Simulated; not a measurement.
# Glassy ZnIn2Ga2O7 (96 atoms): cheaper and dearer calculations compared, part 2 of 3

Aim: see how far forces, energy, pressure and gap of glassy ZnIn2Ga2O7 (96 atoms) move when the settings change, and what each change costs. A setting counts as converged where the r.m.s. difference of forces stays under 1 % of the r.m.s. force.

Kohn-Sham DFT, PBE, PAW (set soft_2), plane waves.

The cell: 16 Ga, 16 In, 56 O and 8 Zn. The quench rate of 100 K/ps is many orders above laboratory rates. The network of bonds at the start is that of the classical potential that made the cell. Only the Γ point is sampled in the main run, in a cell whose shortest periodic width is 11 Å.

So far. Step 3 (Cutoff 350 eV): Forces differ from the reference by 12 meV/Å r.m.s., 1.4 % of their size, over a tolerance of 1 %; the energy by +55 meV/atom, the pressure by -0.12 GPa and the gap by -0.0085 eV. Step 4 (Functional r2SCAN (500 eV)): Forces differ from the reference by 90 meV/Å r.m.s., 11 % of their size; the pressure by -6.4 GPa and the gap by +0.48 eV.

### Step 5. Functional r2SCAN (500 eV)

Level of this step: Kohn-Sham DFT, r2SCAN, PAW (set soft_2), plane waves.

The meta-GGA r2SCAN uses the kinetic energy density as well as the density and its gradient. Besides, the cutoff goes from 420 to 500 eV.

input.yaml reads:

```yaml
crystal:
  lattice:
    - [10.6557, 0.0, 0.0]
    - [0.0, 10.6557, 0.0]
    - [0.0, 0.0, 10.6557]
  atoms:
    [... the 96 atom lines of step 2 ...]
kpoints:
  mp_grid: { grid: [1, 1, 1] }
hamiltonian:
  xc: r2scan
scf:
  occupations: { method: fermi_dirac, width: 0.05 }
output:
  forces: true
  stress: true
  populations: intrinsic
  dos:
    method: { smearing: { sigma: 0.1 } }
    de: 0.1
    projected: { site_lists: { Ga: [Ga], In: [In], O: [O], Zn: [Zn] } }
  eigenvalues: true
```

Started as:

```
$ dft run input.yaml --threads 4 --pin off --max-ram 8192MiB --backend cpu --events-out ev --progress --plain --runs-dir out
```

Numbers of over 12 decimals in the logs are rounded to 6 here.

Log:

```text
[...]
Crystal: 96 atoms, lattice volume = 1209.890 Å³
Basis set: ecut = 500 eV, 30839 PW (Γ), exchange–correlation on 320×320×320 points (64 copies of the dense FFT grid, shifted against one another)
Bands: 520, of which v1, the nominal top of the filled ones, is band 424 counted from 1 (423 counted from 0)
Symmetry: 1 space group operations
[...]
k-points: 1
[...]
SCF iter   1: F=—  HF=-208891.322093 eV  |F-HF|=—  |Δ(HF+E_count)|=         —  Δρ=1.47e-2  dr2=1.66e0  dr2_τ=3.26e0  ethr=1.77e-3  ⟨swp⟩=6.0  Hψ=1977  notcnv=0  defer=10
[...]
SCF iter  10: F=—  HF=-208892.547194 eV  |F-HF|=—  |Δ(HF+E_count)|=   2.43e-7  Δρ=7.17e-6  dr2=4.64e-7  dr2_τ=5.42e-8  ethr=1.65e-10  ⟨swp⟩=2.0  Hψ=854  notcnv=0  defer=89
SCF iter  11: F=-208892.547194 eV  HF=-208892.547194 eV  |F-HF|=1.66e-8  |Δ(HF+E_count)|=   9.81e-8  Δρ=1.67e-6  dr2=3.83e-8  dr2_τ=2.66e-9  ethr=1.18e-11  ⟨swp⟩=10.0  Hψ=2712  notcnv=0
SCF 1 converged in 11 iterations: F = -208892.547194 eV  dr2 = 3.83e-8
[...]
SCF converged after 11 iterations
Free energy (F): -208892.547194 eV
[...]
Internal energy: -208892.547163 eV  (E = F + TS)
E sigma→0 (E₀):  -208892.547179 eV
Entropy (-TS):   -0.000031 eV (-0.000 meV/atom)
Fermi energy:    7.928943 eV
[...]
Σ components = -208892.547194   (vs F -208892.547194, Δ=0.00e0)
--- Forces (eV/Å), atoms counted from 1 ---
  atom   1  Ga     0.82212798    -0.06280780     1.11355979
  atom   2  Ga    -0.58323311     1.04195979    -0.94363129
  atom   3  Ga    -0.72007966    -0.29845318     0.03441961
  atom   4  Ga    -0.00094676    -0.91032006    -0.67190919
[...]
atom  96  Zn    -0.14604955    -0.06902621     0.12662068
  max |Σ_I F_I| component: 9.62e-5 eV/Å
--- Stress (GPa, compression-positive) ---
       -0.793820      -0.560000      -0.392892
       -0.560001      -3.975122      -1.417663
       -0.392891      -1.417663      -1.787677
  P = ⅓ Tr σ = -2.1855 GPa (-21.855 kbar)
--- Band table (eV) ---
[...]
--- intrinsic populations: 96 sites ---
  site symbol       q [e]
     0     Ga     12.0033
     1     Ga     11.9770
     2     Ga     12.0411
[...]
95     Zn     10.5153
  spilling = 0.000000 (of n_electrons = 848.000000)
```

Wall time 75 s (4 threads of Arm Neoverse V1, shared host); peak memory 3.8 GiB.

Forces differ from the reference by 90 meV/Å r.m.s., 11 % of their size; the pressure by -6.4 GPa and the gap by +0.48 eV.

### Step 6. K-mesh 2×2×2

A denser mesh tests the sampling of the Brillouin zone.

This step: Kohn-Sham DFT, PBE, PAW (set soft_2), plane waves.

input.yaml, the sections that differ from step 5:

```yaml
kpoints:
  mp_grid: { grid: [2, 2, 2] }
hamiltonian:
  xc: pbe
output:
  forces: true
  stress: true
  populations: true
  dos:
    method: { smearing: { sigma: 0.15 } }
    de: 0.1
    projected: { site_lists: { Ga: [Ga], In: [In], O: [O], Zn: [Zn] } }
  eigenvalues: true
# crystal, scf: as in step 5
```

Log:

```text
[...]
Crystal: 96 atoms, lattice volume = 1209.890 Å³
Basis set: ecut = 420 eV, 23703 PW (Γ), exchange–correlation on 144×144×144 points (8 copies of the dense FFT grid, shifted against one another)
Bands: 520, of which v1, the nominal top of the filled ones, is band 424 counted from 1 (423 counted from 0)
Symmetry: 1 space group operations
[...]
k-points: 8
[...]
SCF iter   1: F=—  HF=-208420.243348 eV  |F-HF|=—  |Δ(HF+E_count)|=         —  Δρ=2.52e-3  dr2=1.03e-1  ethr=1.77e-3  ⟨swp⟩=6.0  Hψ=15710  notcnv=0  defer=25
[...]
SCF iter   9: F=—  HF=-208420.233652 eV  |F-HF|=—  |Δ(HF+E_count)|=   8.28e-7  Δρ=4.53e-6  dr2=2.61e-7  ethr=1.56e-10  ⟨swp⟩=2.0  Hψ=6722  notcnv=0  defer=611
SCF iter  10: F=-208420.233652 eV  HF=-208420.233652 eV  |F-HF|=7.10e-9  |Δ(HF+E_count)|=   1.03e-7  Δρ=2.22e-6  dr2=5.88e-8  ethr=1.18e-11  ⟨swp⟩=11.2  Hψ=20765  notcnv=0
SCF 1 converged in 10 iterations: F = -208420.233652 eV  dr2 = 5.88e-8
[...]
SCF converged after 10 iterations
Free energy (F): -208420.233652 eV
[...]
Internal energy: -208420.233129 eV  (E = F + TS)
E sigma→0 (E₀):  -208420.233391 eV
Entropy (-TS):   -0.000522 eV (-0.005 meV/atom)
Fermi energy:    8.089382 eV
[...]
Σ components = -208420.233652   (vs F -208420.233652, Δ=0.00e0)
--- Forces (eV/Å), atoms counted from 1 ---
  atom   1  Ga     0.72876373    -0.06701774     1.07694114
  atom   2  Ga    -0.60650494     0.92224085    -0.88449627
  atom   3  Ga    -0.68503164    -0.29756512     0.03873769
  atom   4  Ga     0.04537491    -0.89530442    -0.59072221
[...]
atom  96  Zn    -0.07481709    -0.00444070     0.04797920
  max |Σ_I F_I| component: 5.01e-5 eV/Å
--- Stress (GPa, compression-positive) ---
        5.821251      -0.604374      -0.560177
       -0.604374       2.603088      -1.389533
       -0.560177      -1.389533       4.583915
  P = ⅓ Tr σ = 4.3361 GPa (43.361 kbar)
--- Band table (eV; the first three rows and the last of 8) ---
[...]
--- Löwdin populations: 96 sites ---
  site symbol       q [e]
     0     Ga     12.0756
     1     Ga     12.0509
     2     Ga     12.1123
[...]
95     Zn     10.5397
  spilling = 0.004111 (of n_electrons = 848.000000)
```

The job ended after 6.3 min (4 threads; peak memory 5.7 GiB; 22 min of CPU time).

The program notes that it cut back its work space to fit the memory limit.

Forces differ from the reference by 15 meV/Å r.m.s., 1.7 % of their size, over a tolerance of 1 %; the energy by -7.7 meV/atom, the pressure by +0.14 GPa and the gap by +0.025 eV. This is the tighter run, so the reference isn't converged in this setting (nor is this run shown to be).

### Step 7. Support functions low

The cell is solved in localised support functions.

This step: Kohn-Sham DFT, PBE, PAW (set soft_2), localised support functions (low).

input.yaml, the sections that differ from step 6:

```yaml
kpoints:
  mp_grid: { grid: [1, 1, 1] }
scf:
  occupations: { method: fermi_dirac, width: 0.05 }
  eigensolver: { kind: { support_functions: { accuracy: low } } }
  max_iter: 150
output:
  forces: true
  stress: true
  populations: true
  dos:
    method: { smearing: { sigma: 0.08 } }
    de: 0.1
    projected: { site_lists: { Ga: [Ga], In: [In], O: [O], Zn: [Zn] } }
# crystal, hamiltonian: as in step 6
```

Log:

```text
Warning: scf.eigensolver.kind.support_functions: disabling space-group detection — the functions' gradient is summed over unrotated k-points, so no spatial operation reduces the k-mesh or symmetrises the density; time reversal is kept, so that k and −k are solved as one point where they differ and the mesh holds both, and exact exchange and, on two spinor components, a DFT+U term hold to it where the run has them: [...]
settings of this run that can trade accuracy for cost: scf.eigensolver.kind.support_functions; scf.eigensolver.kind.support_functions.accuracy: low [...]
[...]
Crystal: 96 atoms, lattice volume = 1209.890 Å³
Basis set: ecut = 420 eV, 23703 PW (Γ), exchange–correlation on 150×150×150 points (8 copies of the dense FFT grid, shifted against one another)
Bands: 509, of which v1, the nominal top of the filled ones, is band 424 counted from 1 (423 counted from 0)
Symmetry: 1 space group operations
k-points: 1
[...]
SCF iter   1: F=—  HF=-208369.319465 eV  |F-HF|=—  |Δ(HF+E_count)|=         —  Δρ=1.02e-1  dr2=8.40e1  ethr=1.00e-1
[...]
SCF iter  13: F=—  HF=-208420.005927 eV  |F-HF|=—  |Δ(HF+E_count)|=   5.03e-3  Δρ=5.43e-5  dr2=3.20e-5  ethr=3.02e-8  κ⁻¹=6.7e-5(r=7)
SCF iter  14: F=-208420.009825 eV  HF=-208420.009846 eV  |F-HF|=2.09e-5  |Δ(HF+E_count)|=   3.92e-3  Δρ=3.88e-5  dr2=1.28e-5  ethr=3.77e-9
SCF 1 converged in 14 iterations: F = -208420.058745 eV  dr2 = 1.28e-5
[...]
output.dos: on the support functions the solved levels are converged up to 7.094 eV from the Fermi level, so that the curves end at 6.597 eV, below the run's highest bands: a larger scf.n_extra_bands or scf.max_iter (beside forces or a stress its default or more) can extend them
SCF converged after 14 iterations
Stability not checked: this state was not tested for a lower state beside it, because the mixer in use, unlike msr1, does not test its closes by its own steps (another_mixer; see scf.mixing.algorithm and scf.lower_state_search)
Free energy (F): -208420.058745 eV
[...]
Internal energy: -208420.056545 eV  (E = F + TS)
E sigma→0 (E₀):  -208420.057645 eV
Entropy (-TS):   -0.002199 eV (-0.023 meV/atom)
Fermi energy:    8.064085 eV
[...]
Σ components = -208420.058745   (vs F -208420.058745, Δ=0.00e0)
--- Forces (eV/Å), atoms counted from 1 ---
  atom   1  Ga     0.76166733    -0.08548609     1.10817514
  atom   2  Ga    -0.61400696     0.94449435    -0.90150935
  atom   3  Ga    -0.67724639    -0.29414877     0.05567404
  atom   4  Ga     0.03993607    -0.88940130    -0.60285180
[...]
atom  96  Zn    -0.07563410    -0.00922344     0.06912399
  max |Σ_I F_I| component: 4.32e-3 eV/Å
--- Stress (GPa, compression-positive) ---
        5.654481      -0.583692      -0.525597
       -0.583695       2.416635      -1.412184
       -0.525598      -1.412183       4.460469
  P = ⅓ Tr σ = 4.1772 GPa (41.772 kbar)
--- Band table (eV) ---
[...]
guard bands above this table: 32 of the run's 509 bands (output.publish_guard_bands: true publishes all)
--- Löwdin populations: 96 sites ---
  site symbol       q [e]
     0     Ga     12.0736
     1     Ga     12.0475
     2     Ga     12.1117
[...]
95     Zn     10.5360
  spilling = 0.004137 (of n_electrons = 848.000000)
[...]
```

Wall time 3.3 min (4 threads); peak memory 3.5 GiB.

The program notes that the band table was not solved further than the SCF left it and it switched symmetry off.

Keys that differ from the reference: support_functions.accuracy = "low" and scf.max_iter = 150.

Forces differ from the reference by 1.4 meV/Å r.m.s., 0.16 % of their size, well within a tolerance of 1 %; the energy by -5.9 meV/atom and the pressure by -0.020 GPa. The two runs also began from different starting densities, which bears on cycles and time.

### Step 8. Functional revPBE

This functional strengthens the gradient correction of exchange, which tends to weaken binding against PBE.

This step: Kohn-Sham DFT, revPBE, PAW (set soft_2), plane waves.

input.yaml, the sections that differ from step 7:

```yaml
hamiltonian:
  xc: revpbe
scf:
  occupations: { method: fermi_dirac, width: 0.05 }
output:
  forces: true
  stress: true
  populations: true
  dos:
    method: { smearing: { sigma: 0.08 } }
    de: 0.1
    projected: { site_lists: { Ga: [Ga], In: [In], O: [O], Zn: [Zn] } }
  eigenvalues: true
# crystal, kpoints: as in step 7
```

Log:

```text
[...]
Crystal: 96 atoms, lattice volume = 1209.890 Å³
Basis set: ecut = 420 eV, 23703 PW (Γ), exchange–correlation on 144×144×144 points (8 copies of the dense FFT grid, shifted against one another)
Bands: 520, of which v1, the nominal top of the filled ones, is band 424 counted from 1 (423 counted from 0)
Symmetry: 1 space group operations
[...]
k-points: 1
[...]
SCF iter   1: F=—  HF=-208679.320657 eV  |F-HF|=—  |Δ(HF+E_count)|=         —  Δρ=5.15e-3  dr2=3.28e-1  ethr=1.77e-3  ⟨swp⟩=6.0  Hψ=1970  notcnv=0  defer=3
[...]
SCF iter  10: F=—  HF=-208679.259845 eV  |F-HF|=—  |Δ(HF+E_count)|=   2.32e-7  Δρ=3.42e-6  dr2=1.43e-7  ethr=2.76e-10  ⟨swp⟩=2.0  Hψ=856  notcnv=0  defer=89
SCF iter  11: F=-208679.259845 eV  HF=-208679.259845 eV  |F-HF|=2.53e-8  |Δ(HF+E_count)|=   2.36e-7  Δρ=1.99e-6  dr2=4.62e-8  ethr=1.18e-11  ⟨swp⟩=12.0  Hψ=2552  notcnv=0
SCF 1 converged in 11 iterations: F = -208679.259845 eV  dr2 = 4.62e-8
[...]
SCF converged after 11 iterations
Free energy (F): -208679.259845 eV
[...]
Internal energy: -208679.258622 eV  (E = F + TS)
E sigma→0 (E₀):  -208679.259234 eV
Entropy (-TS):   -0.001224 eV (-0.013 meV/atom)
Fermi energy:    8.231995 eV
[...]
Σ components = -208679.259845   (vs F -208679.259845, Δ=0.00e0)
--- Forces (eV/Å), atoms counted from 1 ---
  atom   1  Ga     0.76387627    -0.11397804     1.13978414
  atom   2  Ga    -0.62381435     0.94659050    -0.91760487
  atom   3  Ga    -0.67904959    -0.30059701     0.06586504
  atom   4  Ga     0.05167438    -0.89459969    -0.60543297
[...]
atom  96  Zn    -0.04616909     0.01210289     0.02979048
  max |Σ_I F_I| component: 1.08e-4 eV/Å
--- Stress (GPa, compression-positive) ---
        8.714138      -0.609395      -0.591700
       -0.609395       5.410880      -1.419460
       -0.591700      -1.419460       7.434947
  P = ⅓ Tr σ = 7.1867 GPa (71.867 kbar)
--- Band table (eV) ---
[...]
--- Löwdin populations: 96 sites ---
  site symbol       q [e]
     0     Ga     12.0577
     1     Ga     12.0308
     2     Ga     12.0968
[...]
95     Zn     10.5306
  spilling = 0.004117 (of n_electrons = 848.000000)
```

It took 35 s on 4 threads; peak memory 2 GiB; 2.2 min of CPU time.

Forces differ from the reference by 33 meV/Å r.m.s., 3.9 % of their size; the pressure by +3.0 GPa and the gap by +0.069 eV.

### Step 9. RPW86 exchange with PBE correlation+rVV10

The model changes to rPW86 exchange with PBE correlation+rVV10: the semilocal functional is swapped along with the treatment of dispersion, so the differences belong to both.

This step: Kohn-Sham DFT, rPW86 exchange with PBE correlation+rVV10, PAW (set soft_2), plane waves.

Changes to input.yaml since step 8:

```diff
@@ -10,3 +10,4 @@
 hamiltonian:
-  xc: revpbe
+  xc: { exchange: rpw86, correlation: pbe }
+  dispersion: rvv10
 scf:
@@ -18,3 +19,3 @@
   dos:
-    method: { smearing: { sigma: 0.08 } }
+    method: { smearing: { sigma: 0.1 } }
     de: 0.1
```

Log:

```text
[...]
Crystal: 96 atoms, lattice volume = 1209.890 Å³
Basis set: ecut = 420 eV, 23703 PW (Γ), exchange–correlation on 160×160×160 points (8 copies of the dense FFT grid, shifted against one another)
Bands: 520, of which v1, the nominal top of the filled ones, is band 424 counted from 1 (423 counted from 0)
Symmetry: 1 space group operations
[...]
k-points: 1
[...]
rVV10 density: all electrons in the spheres
[...]
SCF iter   1: F=—  HF=-210051.021326 eV  |F-HF|=—  |Δ(HF+E_count)|=         —  Δρ=1.29e-2  dr2=1.21e0  ethr=1.77e-3  ⟨swp⟩=6.0  Hψ=1959  notcnv=0  defer=3
[...]
SCF iter  11: F=—  HF=-210050.512824 eV  |F-HF|=—  |Δ(HF+E_count)|=   1.98e-8  Δρ=3.33e-6  dr2=1.27e-7  ethr=1.18e-11  ⟨swp⟩=11.0  Hψ=2582  notcnv=0
SCF iter  12: F=-210050.512824 eV  HF=-210050.512824 eV  |F-HF|=9.66e-9  |Δ(HF+E_count)|=   2.50e-8  Δρ=8.41e-7  dr2=1.16e-8  ethr=1.18e-11  ⟨swp⟩=4.0  Hψ=1375  notcnv=0
SCF 1 converged in 12 iterations: F = -210050.512824 eV  dr2 = 1.16e-8
[...]
SCF converged after 12 iterations
Free energy (F): -210050.512824 eV
[...]
Internal energy: -210050.506270 eV  (E = F + TS)
E sigma→0 (E₀):  -210050.509547 eV
Entropy (-TS):   -0.006554 eV (-0.068 meV/atom)
Fermi energy:    7.938215 eV
[...]
Σ components = -210050.512824   (vs F -210050.512824, Δ=0.00e0)
--- Forces (eV/Å), atoms counted from 1 ---
  atom   1  Ga     0.64279429     0.02632130     1.07761603
  atom   2  Ga    -0.72424478     0.88276078    -0.81179554
  atom   3  Ga    -0.72344306    -0.34794575    -0.05456085
  atom   4  Ga    -0.00748405    -0.94357477    -0.54728737
[...]
atom  96  Zn     0.05637813     0.00832270     0.00372586
  max |Σ_I F_I| component: 5.61e-5 eV/Å
--- Stress (GPa, compression-positive) ---
        7.554320      -0.603027      -0.706110
       -0.603027       4.051581      -1.486951
       -0.706110      -1.486951       6.022102
  P = ⅓ Tr σ = 5.8760 GPa (58.760 kbar)
--- Band table (eV) ---
[...]
--- Löwdin populations: 96 sites ---
  site symbol       q [e]
     0     Ga     12.0784
     1     Ga     12.0577
     2     Ga     12.1175
[...]
95     Zn     10.5446
  spilling = 0.004006 (of n_electrons = 848.000000)
```

Run time: 46 s. Hardware: 4 threads; peak memory 2.4 GiB; 3 min of CPU time.

Keys that differ from the reference: hamiltonian.dispersion = "rvv10", hamiltonian.xc removed, hamiltonian.xc.correlation = "pbe" and hamiltonian.xc.exchange = "rpw86".

Forces differ from the reference by 83 meV/Å r.m.s., 9.8 % of their size; the pressure by +1.7 GPa and the gap by -0.12 eV.

### Step 10. Cutoff 300 eV

The basis is cut, and this run measures the price in accuracy. It goes from 420 to 300 eV.

This step: Kohn-Sham DFT, PBE, PAW (set soft_2), plane waves.

input.yaml, the sections that differ from step 9:

```yaml
hamiltonian:
  xc: pbe
output:
  forces: true
  stress: true
  populations: true
  dos:
    method: { smearing: { sigma: 0.08 } }
    de: 0.1
    projected: { site_lists: { Ga: [Ga], In: [In], O: [O], Zn: [Zn] } }
  eigenvalues: true
basis:
  ecutwfc: "300 eV"
# crystal, kpoints, scf: as in step 9
```

Log:

```text
[...]
Crystal: 96 atoms, lattice volume = 1209.890 Å³
Basis set: ecut = 300 eV, 14243 PW (Γ), exchange–correlation on 128×128×128 points (8 copies of the dense FFT grid, shifted against one another)
Bands: 520, of which v1, the nominal top of the filled ones, is band 424 counted from 1 (423 counted from 0)
Symmetry: 1 space group operations
[...]
k-points: 1
[...]
SCF iter   1: F=—  HF=-208390.740733 eV  |F-HF|=—  |Δ(HF+E_count)|=         —  Δρ=1.79e-2  dr2=1.04e0  ethr=1.77e-3  ⟨swp⟩=6.0  Hψ=1948  notcnv=0  defer=5
[...]
SCF iter  11: F=-208390.675226 eV  HF=-208390.675226 eV  |F-HF|=1.61e-8  |Δ(HF+E_count)|=   1.59e-7  Δρ=2.35e-6  dr2=6.69e-8  ethr=1.18e-11  ⟨swp⟩=11.0  Hψ=2077  notcnv=0
SCF 1 converged in 11 iterations: F = -208390.675226 eV  dr2 = 6.69e-8
[...]
SCF converged after 11 iterations
Free energy (F): -208390.675226 eV
[...]
Internal energy: -208390.672159 eV  (E = F + TS)
E sigma→0 (E₀):  -208390.673693 eV
Entropy (-TS):   -0.003067 eV (-0.032 meV/atom)
Fermi energy:    8.040026 eV
[...]
--- Forces (eV/Å), atoms counted from 1 ---
  atom   1  Ga     0.71643815    -0.19025701     1.20559071
  atom   2  Ga    -0.57545740     0.99554923    -0.90360160
  atom   3  Ga    -0.70772640    -0.31862543     0.06841580
  atom   4  Ga     0.08347618    -0.86209911    -0.63700550
  atom   5  Ga     0.65781911     0.48353043    -0.50628622
  atom   6  Ga     0.17515578     1.11229069     0.57085733
  atom   7  Ga    -0.74248023     0.78965464     0.61908045
  atom   8  Ga     0.84984017     0.14679957    -1.04008904
  atom   9  Ga     0.39707266    -0.73235480    -0.21074691
  atom  10  Ga    -0.52354993     0.11011336     1.16248044
  atom  11  Ga     0.39638085    -0.27437411     0.66974005
  atom  12  Ga    -0.35208036     0.12336266     0.17210235
  atom  13  Ga     0.74833381    -0.33583256     0.09392481
  atom  14  Ga     1.83315055    -0.23272854     0.64412057
[...]
atom  95  Zn    -0.04957854     0.12911241    -1.37799305
  atom  96  Zn    -0.04143090    -0.04109961     0.13915543
  max |Σ_I F_I| component: 5.34e-5 eV/Å
--- Stress (GPa, compression-positive) ---
        5.224519      -0.577785      -0.478643
       -0.577785       1.910506      -1.428399
       -0.478643      -1.428399       3.860859
  P = ⅓ Tr σ = 3.6653 GPa (36.653 kbar)
--- Band table (eV) ---
[...]
--- Löwdin populations: 96 sites ---
  site symbol       q [e]
     0     Ga     12.0602
     1     Ga     12.0349
     2     Ga     12.0996
[...]
95     Zn     10.5331
  spilling = 0.003761 (of n_electrons = 848.000000)
```

The job ended after 24 s (4 threads; peak memory 1.4 GiB; 88 s of CPU time).

Forces differ from the reference by 55 meV/Å r.m.s., 6.4 % of their size, far over a tolerance of 1 %; the energy by +300 meV/atom, the pressure by -0.53 GPa and the gap by -0.038 eV. The setting is coarser than the default on purpose.

(Part 2 of 3 ends here.)

[Logs are printed without paths, hosts, clocks, repeated set-up lines and the standing remarks that a program may print on its own settings, such as how far it seeks lower states.]

[Hosts, paths, dates, database ids (printed as entryN), source tags and the programs' standing remarks are cut or masked in the printed files.]
